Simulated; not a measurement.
# Quasiparticle gap of Zn3SbN3 (Cm), part 2 of 3

Wanted: the gap of Zn3SbN3 (Cm) with a many-body correction, and the time that it takes.

PBE, then G0W0 on it, plane waves, PAW. Known limits of the many-body steps: finite bands, screening cutoff and k mesh; no spin-orbit coupling in G0W0; d shells not analysed.

So far. Step 2 (The PBE band structure): Over mesh and path the gap is 1.373 eV, from k = (-0.250, 0.250, 0.000) to k = (0.000, 0.000, -0.300). The least direct gap found is 1.513 eV, at k = (0.000, 0.000, -0.300). On the 6×6×6 mesh alone the same run gives 1.461 eV, so that mesh misses an edge of PBE: 1.461 − 1.373 = +0.088 eV.

### Step 3. One-shot GW

G0W0 replaces the xc potential by a self-energy built once from the orbitals of the start. Levels are corrected in the window of bands that the input names, at points of the mesh.

This step: G0W0 on PBE, plane waves, PAW; PAW set soft_1.

The input, input.yaml:

```yaml
crystal:
  lattice:
    - [3.3938895471, -3.283248115, 0.0]
    - [3.3938895471, 3.283248115, 0.0]
    - [-3.2155964401, 0.0, 4.5561292986]
  atoms:
    - { symbol: Zn, position: [0.64265811, 0.64265811, 0.11808447] }
    - { symbol: Zn, position: [0.75601403, 0.31486041, 0.51982585] }
    - { symbol: Zn, position: [0.31486041, 0.75601403, 0.51982585] }
    - { symbol: Sb, position: [0.06050886, 0.06050886, 0.00241463] }
    - { symbol: "N", position: [0.41103526, 0.94206134, 0.29988336] }
    - { symbol: "N", position: [0.94206134, 0.41103526, 0.29988336] }
    - { symbol: "N", position: [0.698722, 0.698722, 0.81219049] }
kpoints:
  mp_grid: { grid: [4, 4, 4] }
hamiltonian:
  xc: pbe
  pseudopotentials: { kind: paw, paw: { folder: soft_1 } }
scf:
  occupations: { method: fixed }
gw:
  n_empty_bands: 804
  ecut_chi: 230.0
  qp_bands: [v2, c2]
  qp_kpoints: band_edges
  screening: { model: contour_deformation }
```

Run with:

```
$ dft run input.yaml --threads 2 --pin off --max-ram 92160MiB --backend cuda --events-out ev --progress --plain --runs-dir out --devices 1 --max-vram 13GiB
```

Numbers of over 12 decimals in the logs are rounded to 6 here.

What it wrote:

```text
GPUs: using 1 of 1 available (devices: 1).
[...]
GPU FFT provider: cuFFT
GPU libraries: cuBLAS 13.8.2, cuFFT 12.4.0, cuSOLVER 12.3.4
Crystal: 7 atoms, lattice volume = 101.538 Å³
Basis set: ecut = 420 eV, 1987 PW (Γ)
Bands: 40, of which v1, the nominal top of the filled ones, is band 33 counted from 1 (32 counted from 0)
Symmetry: 2 space group operations
[...]
k-points: 24 of 64 (time reversal used)
[...]
GPU buffer pool allocated for 40960 grid points (all kernels)
[...]
SCF iter   1: F=—  HF=-17594.624425 eV  |F-HF|=—  |Δ(HF+E_count)|=         —  Δρ=7.68e-2  dr2=7.41e0  ethr=3.10e-3  ⟨swp⟩=4.9  Hψ=3781  notcnv=0  defer=117
[...]
SCF iter  12: F=-17592.767496 eV  HF=-17592.767496 eV  |F-HF|=9.56e-9  |Δ(HF+E_count)|=   6.20e-9  Δρ=4.59e-6  dr2=1.83e-8  ethr=1.52e-10  ⟨swp⟩=9.4  Hψ=4252  notcnv=0
SCF 1 converged in 12 iterations: F = -17592.767496 eV  dr2 = 1.83e-8
[...]
NSCF: frozen V_eff on 24 k-points, pencils in batches of 32, up to order 160
the band table was solved once the SCF had ended and its energy, with any forces and stress, was formed, with the checks that follow a solve (3557 applications of the Hamiltonian). They found nothing against the state; the energy, forces and stress were not computed again (output.eigenvalues in the input reference)
[...]
NSCF: frozen V_eff on 24 k-points
G₀W₀ screening: q 1/24
[... further progress lines ...]
[...]
SCF converged after 12 iterations
Free energy (F): -17592.767496 eV
[...]
Internal energy: -17592.767496 eV  (E = F + TS)
E sigma→0 (E₀):  -17592.767496 eV
Fermi energy:    8.560593 eV
[...]
--- Band table (eV; the first three rows and the last of 24) ---
  k-point 0: bands = [... 29 lower, 5.9511, 7.2895, 7.6413, 7.9778, 10.8624, 11.8003, 12.5909, 12.9973, ... 3 higher]
  k-point 1: bands = [... 29 lower, 6.4645, 7.3551, 7.6157, 8.3549, 9.9926, 11.9221, 12.2162, 13.1084, ... 3 higher]
  k-point 2: bands = [... 29 lower, 7.0056, 7.1857, 7.3892, 8.2869, 10.3845, 11.2203, 11.4816, 13.4601, ... 3 higher]
  k-point 23: bands = [... 29 lower, 7.2666, 7.4235, 7.9664, 8.4089, 11.7638, 12.5638, 13.1683, 13.3229, ... 3 higher]
--- G₀W₀: contour deformation, 7 samples at zero and on the imaginary axis and 2 off it, 64 q-points, 804 empty bands' worth ---
  eigenvalues of the whole cell's RPA ε∞ on this k-mesh (on a slab, of 1 + 4πα/V) = 7.1624, 8.1107, 8.1497; static W/v taken at q = 0 is 0.128318
  gw.qp_kpoints: band_edges: 19 of 24 stored k-points solved, in 1 pass; an edge of the gap read off the rows below is read off those points alone
    valence top: of the k-points left out ik 16 came nearest to being solved in a further pass, in band 33 (counted from 1, as in the quasiparticle table): it holds the edge there only if its correction is more favourable than any solved in that band by at least 0.517 eV; those differ by 0.075 eV
    conduction bottom: of the k-points left out ik 11 came nearest to being solved in a further pass, in band 34 (counted from 1, as in the quasiparticle table): it holds the edge there only if its correction is more favourable than any solved in that band by at least 0.872 eV; those differ by 0.177 eV
    ik  band        ε_KS         Σx   Σc(E_QP)       V_xc       Z   E_QP_lin       E_QP  E_QP is
     0    32      7.6413   -25.2702     3.6018   -20.9073  0.7270     6.8652     6.8802  root
     0    33      7.9778   -25.3477     3.4112   -21.1778  0.7337     7.2055     7.2192  root
     0    34     10.8624   -10.7158    -3.7083   -14.5119  0.7788    10.9502    10.9501  root
     0    35     11.8003   -13.2262    -3.5880   -16.9492  0.7589    11.9357    11.9354  root
     1    32      7.6157   -25.2692     3.6219   -20.9011  0.7253     6.8551     6.8695  root
     1    33      8.3549   -23.5305     2.7505   -20.0887  0.7396     7.6540     7.6637  root
     1    34      9.9926   -11.6020    -3.2922   -14.9433  0.7806    10.0417    10.0416  root
     1    35     11.9221   -10.3239    -4.1249   -14.6183  0.7619    12.0923    12.0916  root
     2    32      7.3892   -24.3689     3.5885   -20.0658  0.7210     6.6608     6.6746  root
     2    33      8.2869   -23.1070     2.5253   -19.8979  0.7418     7.5937     7.6031  root
     2    34     10.3845   -11.6563    -3.4553   -15.2221  0.7712    10.4951    10.4949  root
     2    35     11.2203   -10.2083    -3.8305   -14.1243  0.7770    11.3058    11.3057  root
     3    32      7.5415   -25.6323     3.7108   -21.1519  0.7246     6.7558     6.7719  root
     3    33      8.3033   -23.4654     2.8608   -19.8973  0.7393     7.5855     7.5960  root
     3    34     10.9467   -11.2510    -3.5924   -14.9445  0.7703    11.0479    11.0477  root
     3    35     11.7556   -10.5191    -3.9685   -14.6288  0.7646    11.8971    11.8968  root
     4    32      7.2358   -24.6698     3.6087   -20.2936  0.7230     6.4512     6.4683  root
     4    33      8.1685   -22.3927     2.6331   -19.0497  0.7414     7.4480     7.4587  root
     4    34     10.7720   -11.7378    -3.5899   -15.4537  0.7698    10.8983    10.8980  root
     4    35     11.3167   -10.7723    -3.7585   -14.6455  0.7691    11.4315    11.4312  root
     5    32      7.5056   -24.7573     3.6126   -20.4074  0.7239     6.7537     6.7683  root
     5    33      8.1178   -22.0792     2.4231   -18.9629  0.7420     7.4144     7.4246  root
     5    34     10.7827   -11.4300    -3.5897   -15.1504  0.7680    10.9137    10.9135  root
     5    35     11.4052   -11.1674    -3.7114   -14.9967  0.7657    11.5233    11.5231  root
     6    32      7.5927   -25.0750     3.5287   -20.8009  0.7276     6.8332     6.8474  root
     6    33      8.3112   -24.0291     2.9196   -20.4007  0.7377     7.5918     7.6024  root
     6    34     10.9800   -10.8974    -3.7012   -14.7147  0.7710    11.0963    11.0961  root
     6    35     11.6340   -11.4093    -3.7448   -15.2832  0.7629    11.7634    11.7631  root
     7    32      7.2713   -23.4612     3.2085   -19.4831  0.7294     6.4851     6.5017  root
     7    33      8.4990   -24.7776     3.0261   -21.0369  0.7380     7.7741     7.7845  root
     7    34     10.6541   -10.6357    -3.5770   -14.3153  0.7722    10.7569    10.7567  root
     7    35     11.8030    -9.4102    -4.1067   -13.6377  0.7707    11.9240    11.9238  root
     8    32      7.6574   -25.5383     3.6521   -21.1360  0.7259     6.8927     6.9073  root
     8    33      8.2485   -23.1324     2.7069   -19.7131  0.7404     7.5254     7.5361  root
     8    34     10.9985   -11.2535    -3.5173   -14.8825  0.7651    11.1103    11.1100  root
     8    35     11.8320    -9.9844    -4.1070   -14.2445  0.7625    11.9857    11.9852  root
     9    32      7.8328   -25.4854     3.4420   -21.3379  0.7280     7.1157     7.1273  root
     9    33      7.8694   -21.3195     2.4247   -18.1816  0.7408     7.1443     7.1562  root
     9    34     11.0387   -11.1781    -3.5708   -14.8621  0.7661    11.1521    11.1518  root
     9    35     11.8259   -10.5879    -3.9596   -14.7116  0.7575    11.9906    11.9900  root
[...]
21    32      7.6800   -25.0637     3.5431   -20.8121  0.7247     6.9591     6.9716  root
    21    33      7.8828   -26.2812     3.7646   -21.7658  0.7262     7.1185     7.1321  root
    21    34     11.4787   -12.4349    -4.0415   -16.6945  0.7657    11.6977    11.6969  root
    21    35     11.7790   -11.7853    -3.8702   -15.8645  0.7493    11.9888    11.9880  root
    22    32      8.0062   -26.0979     3.6600   -21.7144  0.7257     7.2704     7.2827  root
    22    33      8.0067   -23.6742     2.9816   -19.9555  0.7376     7.2574     7.2697  root
    22    34     11.4351   -10.4801    -4.1801   -14.8564  0.7711    11.6320    11.6313  root
    22    35     12.0825   -10.8490    -4.2069   -15.2930  0.7504    12.3209    12.3196  root
    23    32      7.9664   -26.6342     3.8065   -22.0748  0.7267     7.2001     7.2135  root
    23    33      8.4089   -25.8767     3.5226   -21.6702  0.7258     7.7148     7.7250  root
    23    34     11.7638    -9.1635    -4.1541   -13.4518  0.7659    11.8983    11.8980  root
    23    35     12.5638   -10.0490    -4.3401   -14.5820  0.7468    12.7579    12.7568  root
```

The job ended after 2.4 min (1 × NVIDIA H100 80GB HBM3 (shared by 6 runs) with 2 threads of AMD EPYC 7R13 (Zen 3), shared host; peak memory 4.5 GiB).

Numbers from this step:

```yaml
bands_summed: 837
rpa_eps_infinity_on_this_mesh_eigenvalues: 7.162, 8.111, 8.150
plane_waves_in_the_screening_matrix: 787
q_points_in_the_mesh: 64
g0w0_gap_over_the_corrected_points: 2.184 eV
k_of_the_valence_top: 0.25, -0.25, 0
k_of_the_conduction_bottom: 0, 0, 0.25
starting_gap_on_the_mesh: 1.432 eV
z_at_the_valence_top: 0.7383
z_at_the_conduction_bottom: 0.7806
least_direct_g0w0_gap_over_the_corrected_points: 2.378 eV
```

Over 19 of 24 irreducible mesh points the G0W0 gap is 2.184 eV, from k = (0.250, -0.250, 0.000) to k = (0.000, 0.000, 0.250). The PBE gap of this run on the mesh is 1.432 eV. The two states that bound the G0W0 gap lie that far apart at the start, so the correction of the gap is 2.184 − 1.432 = +0.752 eV. The start of this run differs from the step before in mesh (6×6×6 and 4×4×4).

Labels follow the order of the start: v1 is the top filled band, c1 the lowest empty one; levels that stay degenerate share a row, the window can cut a multiplet, doubted levels are not marked in this list, bands outside the window were not corrected, and the list may be a part of the corrected levels. Levels before and after the correction, in eV, zero at the valence-band top of each column:

|  | conduction bottom | valence top |
| --- | --- | --- |
| Kohn-Sham | 1.43 | 0.00 |
| G0W0 | 2.18 | 0.00 |

|  | level | occupation | energy (eV) |
| --- | --- | --- | --- |
| Kohn-Sham | (0 0 0.25) v2 | 2 | -0.945 |
| Kohn-Sham | (0 0 0.25) v1 | 2 | -0.206 |
| Kohn-Sham | (0 0 0.25) c1 | 0 | 1.432 |
| Kohn-Sham | (0 0 0.25) c2 | 0 | 3.361 |
| Kohn-Sham | (0.25 -0.25 0) v2 | 2 | -0.817 |
| Kohn-Sham | (0.25 -0.25 0) v1 | 2 | 0.000 |
| Kohn-Sham | (0.25 -0.25 0) c1 | 0 | 1.841 |
| Kohn-Sham | (0.25 -0.25 0) c2 | 0 | 3.574 |
| G0W0 | (0 0 0.25) v2 | 2 | -0.988 |
| G0W0 | (0 0 0.25) v1 | 2 | -0.194 |
| G0W0 | (0 0 0.25) c1 | 0 | 2.184 |
| G0W0 | (0 0 0.25) c2 | 0 | 4.234 |
| G0W0 | (0.25 -0.25 0) v2 | 2 | -0.848 |
| G0W0 | (0.25 -0.25 0) v1 | 2 | 0.000 |
| G0W0 | (0.25 -0.25 0) c1 | 0 | 2.650 |
| G0W0 | (0.25 -0.25 0) c2 | 0 | 4.439 |

The parts of the quasiparticle energy for the two states that bound the G0W0 gap, in eV on the run's own scale (QP = start + Σx + Σc − Vxc, with Σc at the quasiparticle energy):

| edge | k | band | start | Σx | Σc | Vxc | Z | QP |
| --- | --- | --- | --- | --- | --- | --- | --- | --- |
| valence top | (0.250, -0.250, 0.000) | 33 | 8.561 | −24.688 | 2.971 | −21.014 | 0.738 | 7.857 |
| conduction bottom | (0.000, 0.000, 0.250) | 34 | 9.993 | −11.602 | −3.292 | −14.943 | 0.781 | 10.042 |

(Part 2 of 3 ends here.)

[Paths, hosts, dates, memory and timing lines, banners, echoed tables and standing remarks are left out of the program output.]

[Logs are printed without paths, hosts, clocks, repeated set-up lines and the standing remarks that a program may print on its own settings, such as how far it seeks lower states.]

[Runs of the session that timed out or met a known fault of the program may be left out.]

[Cells called generated may have been cut or substituted from an entry of the Crystallography Open Database or the Materials Project.]

[Hosts, paths, dates, database ids (printed as entryN), source tags and the programs' standing remarks are cut or masked in the printed files.]

[Where an RPA ε∞ is given, it is that of the G0W0 mesh and is not shown converged in it. Names of k-points follow the symmetry that the program found, which can be lower than the space group named. Band edges on a path are those of the sampled points; other points can move an edge, and change direct to indirect where valleys lie close.]

[Hybrid gaps are those of their k-mesh and are not shown converged in it.]
